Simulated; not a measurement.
Entries from a set of simulations; values are calculated unless marked as measured.

```json
{"subject": "Slab bands of Ca(100), 13 layers", "lattice_ang": [[3.9457, 0.0, 0.0], [0.0, 3.9457, 0.0], [0.0, 0.0, 51.48]], "atoms": [["Ca", 0.0, 0.0, 0.1799], ["Ca", 0.5, 0.5, 0.2314], ["Ca", 0.0, 0.0, 0.2843], ["Ca", 0.5, 0.5, 0.3374], ["Ca", 0.0, 0.0, 0.3916], ["Ca", 0.5, 0.5, 0.4458], ["Ca", 0.0, 0.0, 0.5], ["Ca", 0.5, 0.5, 0.5542], ["Ca", 0.0, 0.0, 0.6084], ["Ca", 0.5, 0.5, 0.6626], ["Ca", 1.0, 0.0, 0.7157], ["Ca", 0.5, 0.5, 0.7686], ["Ca", 0.0, 0.0, 0.8201]], "method": "plane-wave DFT, PBE, built-in PAW", "program": "unnamed code", "settings_of_one_run": "cutoff 420 eV, 10×10×1 k-mesh, Fermi-Dirac occupations, smearing width 0.05 eV, surface Ca(100), 13 layers", "cost": "3 runs, 6.1 min in all on 4 threads of Arm Neoverse V2, shared host (the runs of this entry)", "notes": "The program’s warnings: xc potential rough in thin density. The in-plane lattice is held at a typed value, so part of the relaxation answers the strain against the functional’s own lattice constant. Image-potential states are missing at this level, since the potential falls off too fast in the vacuum.", "results": {"work_function": "2.76 eV", "level_with_weight_on_the_outer_layers_nearest_the_fermi_level_at_x": "0.325 eV"}}
```

[Logs are printed without paths, hosts, clocks, repeated set-up lines and the standing remarks that a program may print on its own settings, such as how far it seeks lower states.]

[Hosts, paths, dates, database ids (printed as entryN), source tags and the programs' standing remarks are cut or masked in the printed files.]

[Maps of the electrostatic potential energy from the program leave out the sawtooth potential of an applied field or a dipole correction, so their vacuum need not be flat; planar profiles and work functions include it.]
